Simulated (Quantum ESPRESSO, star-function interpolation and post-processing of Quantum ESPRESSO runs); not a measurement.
# Band filling, carrier mass and thermopower of degenerate n-type silicon

How far does the Fermi level rise into the conduction band of silicon at $10^{21}$ electrons per cm³? The answer sets the band-filling part of the Burstein–Moss shift. The mass at that level fixes the free-carrier response in the infrared, and the thermopower tells how a heavily doped layer acts as a thermocouple leg.

## From the valley to the Fermi energy

Near its minimum we describe each conduction valley by Kane's form, with one non-parabolicity $\alpha$ for all directions:

$$w(E)\equiv E(1+\alpha E)=\frac{\hbar^2}{2}\left(\frac{k_l^2}{m_l}+\frac{k_{t1}^2+k_{t2}^2}{m_t}\right).$$

The scaled components $\kappa_i=k_i\sqrt{m_d/m_i}$ turn the ellipsoid into a sphere, $w=\hbar^2\kappa^2/2m_d$. Volumes are preserved if $m_d=(m_lm_t^2)^{1/3}$. With two spins and $g$ valleys, filled at $T=0$ up to $\kappa=k_F$,

$$n=\frac{2g}{(2\pi)^3}\,\frac{4\pi k_F^3}{3}=\frac{gk_F^3}{3\pi^2},\qquad k_F=\left(\frac{3\pi^2n}{g}\right)^{1/3}.$$

The parabolic Fermi energy is $E_0=\hbar^2k_F^2/2m_d$. In Kane's band $\alpha E_F^2+E_F-E_0=0$, whose positive root is

$$E_F=\frac{\sqrt{1+4\alpha E_0}-1}{2\alpha}.$$

## The thermal correction

Let $N(E)\propto w^{3/2}$ be the number of states per volume below $E$, and $D=dN/dE\propto\sqrt{w}\,(1+2\alpha E)$ the density of states. Integration by parts gives $n=\int N(E)(-\partial f/\partial E)\,dE$. We expand $N$ about $\mu$ to second order. The linear term vanishes by symmetry, and the quadratic one needs

$$\int_{-\infty}^{\infty}\frac{x^2e^x}{(e^x+1)^2}dx=4\sum_{j=1}^{\infty}\frac{(-1)^{j+1}}{j^2}=\frac{\pi^2}{3}.$$

Hence $n=N(\mu)+\frac{\pi^2}{6}(k_BT)^2D'(\mu)$. Since $n=N(E_F)$ as well, to lowest order

$$\mu=E_F-\frac{\pi^2}{6}(k_BT)^2\frac{D'}{D},\qquad \frac{D'}{D}=\frac{1+2\alpha E_F}{2E_0}+\frac{2\alpha}{1+2\alpha E_F},$$

where $w(E_F)=E_0$ has been used. For a parabola the shift is $(\pi^2/12)(k_BT)^2/E_0$.

## Mass and thermopower

Differentiating Kane's form gives $v_i=\hbar k_i/[m_i(1+2\alpha E)]$. On an energy shell $\kappa_i^2$ averages to $\kappa^2/3$, so

$$\langle v_i^2\rangle=\frac{2w}{3m_i(1+2\alpha E)^2}.$$

We take a constant relaxation time $\tau$ and average over the cubic star of valleys. With $D=\frac32N(1+2\alpha E)/w$,

$$\sigma(E)=e^2\tau D\langle v^2\rangle=\frac{e^2\tau N(E)}{m_c^0(1+2\alpha E)},\qquad \frac{1}{m_c^0}=\frac13\left(\frac1{m_l}+\frac2{m_t}\right).$$

The conductivity mass $ne^2\tau/\sigma$ is therefore $m_c(E_F)=m_c^0(1+2\alpha E_F)$.

In a temperature gradient the linearised Boltzmann equation gives the current

$$j=\int\sigma(E)\left(-\frac{\partial f}{\partial E}\right)\left[\mathcal E-\frac{E-\mu}{qT}\nabla T\right]dE,$$

where $\mathcal E$ is the electrochemical field and $q=-e$. Setting $j=0$, with $S=\mathcal E/\nabla T$, and expanding $\sigma(E)$ to first order about $\mu$, we meet the same integral and obtain Mott's formula:

$$S=\frac{\pi^2}{3}\frac{k_B^2T}{q}\frac{d\ln\sigma}{dE},\qquad \frac{d\ln\sigma}{dE}=\frac{3(1+2\alpha E_F)}{2E_0}-\frac{2\alpha}{1+2\alpha E_F}.$$

We evaluate the slope at $E_F$. For $\alpha=0$ it is $3/(2E_0)$.

## Silicon at $10^{21}$ cm⁻³

| quantity | symbol | value | unit | origin |
| --- | --- | --- | --- | --- |
| temperature | $T$ | 300 | K | chosen condition |
| electron density | $n$ | 1.00×10²¹ | cm⁻³ | chosen condition |
| longitudinal mass of the conduction valley at the point 0.84 of the way from Γ to X | $m_l$ | 0.941 | m₀ | computed [1] |
| transverse mass (twofold) of the conduction valley at the point 0.84 of the way from Γ to X | $m_t$ | 0.189 | m₀ | computed [1] |
| number of equivalent valleys | $g$ | 6 | – | computed [1] |
| non-parabolicity α of E(1 + αE) = ħ²k²/2m, from the computed band at two small steps from the extremum, mean over the light directions | $\alpha$ | 0.61 | 1/eV | computed [1] |
| distance from the conduction edge to the next valleys, 4 at the L point (context) | $\Delta E_{next}$ | 0.997 | eV | computed [1] |

[1] Computed: Quantum ESPRESSO 7.5, DFT PBEsol, scalar-relativistic, plane waves, GBRV ultrasoft pseudopotentials.

Constants: $k_B$ = 8.6173×10⁻⁵ eV/K; $\hbar^2/2m_0$ = 3.81 eV Å².

The thermal energy and the density-of-states mass are

$$k_BT=8.6173\times10^{-5}\times300=0.02585\ \text{eV},$$

$$m_d=(0.941\times0.189^2)^{1/3}m_0=0.323\,m_0.$$

With $1\ \text{cm}^{-3}=10^{-24}\ \text{Å}^{-3}$,

$$k_F=\left(\frac{3\pi^2\times1.00\times10^{21}\times10^{-24}}{6}\right)^{1/3}=0.1703\ \text{Å}^{-1}.$$

This number already strains the model. The long semi-axis of the ellipsoid, $k_F\sqrt{m_l/m_d}$, is about 0.3 Å⁻¹, while the zone face at X lies only roughly 0.2 Å⁻¹ from the minimum. The ellipsoids thus reach through the face. In the diamond structure the two lowest conduction bands meet at X, so along the axis the valley continues into the second band, and counting six full ellipsoids remains a sensible first approximation. Off the axis the two bands mix, which the model leaves out.

The parabolic band gives

$$E_0=\frac{3.81\times0.1703^2}{0.323}=0.3421\ \text{eV},$$

$$\mu_{par}=0.3421-\frac{\pi^2}{12}\,\frac{0.02585^2}{0.3421}=0.3405\ \text{eV},$$

$$S_{par}=-\frac{\pi^2}{2}\times86.173\times\frac{0.02585}{0.3421}=-32.1\ \mu\text{V/K},$$

with $k_B/e$ written as 86.173 μV/K. Kane's band gives

$$E_F=\frac{\sqrt{1+4\times0.61\times0.3421}-1}{2\times0.61}=0.2906\ \text{eV},$$

$$\frac{D'}{D}=\frac{1+2\times0.61\times0.2906}{2\times0.3421}+\frac{2\times0.61}{1+2\times0.61\times0.2906}=2.880\ \text{eV}^{-1},$$

$$\mu_K=0.2906-\frac{\pi^2}{6}\times0.02585^2\times2.880=0.2874\ \text{eV}.$$

The two terms of the slope of $\ln\sigma$ are 5.939 and 0.9007 eV⁻¹, so

$$S_K=-\frac{\pi^2}{3}\times86.173\times0.02585\times(5.939-0.9007)=-36.9\ \mu\text{V/K}.$$

Finally, the conductivity mass is

$$m_c(E_F)=\frac{3}{1/0.941+2/0.189}\,(1+2\times0.61\times0.2906)\,m_0=0.349\,m_0.$$

## Against the full bands

The reference is a Boltzmann transport calculation with the full PBEsol bands, also rigid and at constant relaxation time. It tests the analytic band shape, not the functional or the scattering law.

| quantity | estimate | reference | unit | estimate less reference |
| --- | --- | --- | --- | --- |
| chemical potential from the band edge, parabolic | 0.3405 | 0.2640 (a) | eV | +0.0765 (+29 %) |
| chemical potential from the band edge, Kane | 0.2874 | 0.2640 (a) | eV | +0.023 (+8.9 %) |
| conductivity mass ne²τ/σ | 0.349 | 0.346 (a) | m₀ | +0.0030 (+0.9 %) |
| thermopower, Kane | −36.9 | −46.9 (a) | μV/K | +10.0 (+21 %) |
| thermopower, parabolic | −32.1 | −46.9 (a) | μV/K | +14.8 (+32 %) |

(a) Full calculation: star-function interpolation and post-processing of Quantum ESPRESSO runs, DFT PBEsol, scalar-relativistic, plane waves, GBRV ultrasoft pseudopotentials.

Flattening of the band away from its edge accounts for most of the parabola's excess: Kane's form removes 0.0531 of the 0.0765 eV. The remaining 0.023 eV means that the full bands hold more states at low energy than the model does. The L valleys aren't the cause. They start 0.997 eV above the edge, more than twenty $k_BT$ above the Fermi level, and are empty. Nor is the Sommerfeld expansion, whose next terms are of relative order $(k_BT/E_F)^2$, about one per cent.

What remains is the band shape, above all near X, where the ellipsoids cross the zone face. That this region matters follows from the semi-axis above; that it causes most of the miss is a conjecture. The thermopower suffers more than the mass because it measures the slope of $\sigma(E)$, while the mass measures only its value.

The reference may carry part of the difference too. Its bands were computed on an 18 × 18 × 18 mesh, with points roughly 0.1 Å⁻¹ apart along Γ–X, about the short semi-axis of the ellipsoid. Smooth interpolation between them also tends to round the band crossing at X. The size of this error isn't known here.

## What the numbers mean for a real layer

Band filling raises the Fermi level by 0.287 eV in Kane's model and 0.264 eV in the full bands. Silicon's gap is indirect, and phonons or impurities supply the missing momentum, so this rise is the whole filling shift of the indirect absorption threshold in rigid bands. At this density, however, roughly one atom in fifty is a donor. Gap narrowing works against the shift and may be of similar size, and incomplete activation lowers $n$ itself.

The thermopower depends further on scattering. If $\tau\propto E^r$, the slope of $\ln\sigma$ gains $r/E_F$; already $r=1/2$ makes $|S|$ about a third larger.

## The limiting input

Among the inputs, $\alpha$ limits the accuracy. It was fitted within a few hundredths of an inverse ångström of the minimum and is used much farther out. Differentiating $E_F+\alpha E_F^2=E_0$ at fixed $E_0$ gives

$$\frac{\partial E_F}{\partial\alpha}=-\frac{E_F^2}{1+2\alpha E_F}\approx-0.06\ \text{eV}^2.$$

An increase of $\alpha$ by 0.1 eV⁻¹ lowers the Fermi level by about 0.006 eV and raises the conductivity mass by about 4 %. Closing the gap to the reference level would take about 0.4 eV⁻¹ more. The mass would then be some 15 % too heavy, and $|S|$ would grow by less than a tenth, far short of the reference. No single $\alpha$ serves all three quantities, so the close agreement of the mass doesn't show that Kane's form is accurate to one per cent at this filling.

The masses matter less: $E_0\propto m_l^{-1/3}m_t^{-2/3}$, so an error of a few per cent in either moves the level by a few per cent at most.

Measured cost of this study's runs, whether or not they are used above (Quantum ESPRESSO's pw.x, PBEsol, Si, 2 atoms, cutoff 40 Ry), all on 4 MPI ranks of Arm Neoverse V1, shared host:

| run | k-mesh | dense mesh | wall time |
| --- | --- | --- | --- |
| cell relaxation | 10×10×10 | – | 6.7 s |
| SCF | 10×10×10 | – | 2.6 s |
| states at fixed density | 18×18×18 | 18×18×18 | 8.3 s |
| bands at fixed density | – | – | 7.5 s |

Each time is that of one step. Some steps read the files of earlier runs, which need not all be listed here.
